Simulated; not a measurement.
## PbC (model cell, started as zinc blende): vibrational entropy S against temperature, fitted and tested on a withheld row

System: PbC (model cell, started as zinc blende), 1 Pb and 1 C in the cell, space group F-43m. Cell as run: a = 3.729, b = 3.729, c = 3.729 Å, angles 60.0, 60.0, 60.0°, 2 atoms. From the study “Lattice dynamics of PbC (model cell, started as zinc blende)”.

Method: DFT PBEsol, scalar-relativistic, plane waves, PAW. Settings shared by all rows: cutoff 420 eV, 12×12×12 k-mesh, 4×4×4 q-mesh, Methfessel-Paxton occupations, smearing width 0.15 eV. The program's warnings: phonon interpolation lacks dipole term, phonon interpolation lacks quadrupole term and unresolved pair at count. Spin-orbit coupling is left out, which can matter for the heavy elements here. The starting cell was built on a prototype and not taken from a measurement, so the phase need not exist. These are harmonic frequencies at zero temperature: anharmonic shifts, linewidths and thermal expansion are left out.

Harmonic thermodynamic functions per atom, from the density of states. Interpolated from a 4×4×4 q mesh.

Results; the value marked ? is withheld:

| temperature (K) | vibrational entropy S (J/mol-atom/K) |
| --- | --- |
| 0 | 0.00 |
| 50 | 3.92 |
| 100 | 10.14 |
| 200 | 19.42 |
| 300 | 26.79 |
| 400 | 32.80 |
| 500 | ? |
| 600 | 41.99 |
| 700 | 45.63 |
| 800 | 48.82 |
| 900 | 51.66 |
| 1000 | 54.22 |

What vibrational entropy S should the row at temperature = 500 K hold? Fit a suitable law to the other rows.

**Law.** At high temperature the harmonic entropy is S = 3R [ln(T/θ₀) + 1] + b/T², with kθ₀ the geometric mean of ħω, so S − 3R ln T is a straight line in 1/T² (3R = 24.943 J/(mol K), T in K). Only rows from 300 K up are used. In symbols, S − 3R ln T = c0 + c1 (10⁴/T²), with vibrational entropy S in J/mol-atom/K.

**Fit.** Least squares on 7 rows: the means are 0.0371096 for 10⁴/T² and -117.356 for S − 3R ln T; the sums about the means are Sxx = 0.00829651 and Sxy = 0.213788. So c1 = Sxy/Sxx = 25.7684 and c0 = -117.356 − c1 × 0.0371096 = -118.312.

| temperature (K) | 10⁴/T² | S − 3R ln T | computed | fit | computed − fit |
| --- | --- | --- | --- | --- | --- |
| 300 | 0.11111 | -115.4817 | 26.79 | 26.823 | -0.033 |
| 400 | 0.0625 | -116.6475 | 32.80 | 32.746 | 0.054 |
| 600 | 0.027778 | -117.5712 | 41.99 | 41.965 | 0.025 |
| 700 | 0.020408 | -117.7762 | 45.63 | 45.620 | 0.010 |
| 800 | 0.015625 | -117.9169 | 48.82 | 48.828 | -0.008 |
| 900 | 0.012346 | -118.0149 | 51.66 | 51.681 | -0.021 |
| 1000 | 0.01 | -118.0829 | 54.22 | 54.249 | -0.029 |

The intercept is 3R (1 − ln θ₀), so θ₀ = exp(1 − c0/3R) = 312 K, or 217 cm⁻¹.

**Prediction.** At temperature = 500 K, 10⁴/T² = 0.04, the fit gives S − 3R ln T = -117.2813, so the law predicts 37.732 J/mol-atom/K. The computed value is 37.78 J/mol-atom/K, 0.048 above the prediction (0.1 % of it). The row lies between fitted rows, so this is an interpolation.

The run (DFPT phonons, PBEsol, PbC, 2 atoms, k-mesh 12×12×12, cutoff 420 eV, q-mesh 4×4×4) took 2.9 min on 4 threads of Arm Neoverse V2, shared host.

[Hosts, paths, dates, database ids (printed as entryN), source tags and the programs' standing remarks are cut or masked in the printed files.]
